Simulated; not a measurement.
Rows from a G0W0 calculation on WS2/WSe2 (heterobilayer) (G0W0 on PBE, plane waves, PAW; 9×9×1 mesh, 303 empty bands, screening to 50 eV), in eV. Spin-orbit coupling is left out.

```
row                      k  band   start       Σx  Σc at the solution      Vxc
  A  (0.333, 0.333, 0.000)    v1  -5.040  -18.357               0.726  -17.686
  B  (0.333, 0.333, 0.000)    c2  -3.061  -15.758              -3.499  -19.978
  C  (0.333, 0.333, 0.000)    c1  -4.062  -15.787              -3.193  -19.719
  D  (0.333, 0.333, 0.000)    v2  -5.755  -18.745               0.673  -18.161
```

Q: Work out each quasiparticle level and how far it moved.

The quasiparticle equation reads E = start + Σx + Σc(E) − Vxc.

```
row  E (eV)  shift (eV)
  A  -4.985      +0.055
  B  -2.340      +0.721
  C  -3.322      +0.739
  D  -5.665      +0.089
```

The gap over the computed points goes from 0.98 eV to 1.66 eV.

Limits: not at the basis limit; coarse mesh for a sheet; no spin-orbit coupling.

Measured cost: 38 s on 1 × NVIDIA H100 80GB HBM3 (shared by up to 6 runs) with 3 threads of AMD EPYC 7R13 (Zen 3), shared host (G0W0, PBE, WSeS, 6 atoms, k-mesh 9×9×1, cutoff 420 eV, 303 empty bands, screening cutoff 50 eV, contour deformation).

[Paths, hosts, dates, memory and timing lines, banners, echoed tables and standing remarks are left out of the program output.]

[Logs are printed without paths, hosts, clocks, repeated set-up lines and the standing remarks that a program may print on its own settings, such as how far it seeks lower states.]

[Runs of the session that timed out or met a known fault of the program may be left out.]

[Cells called generated may have been cut or substituted from an entry of the Crystallography Open Database or the Materials Project.]

[Hosts, paths, dates, database ids (printed as entryN), source tags and the programs' standing remarks are cut or masked in the printed files.]
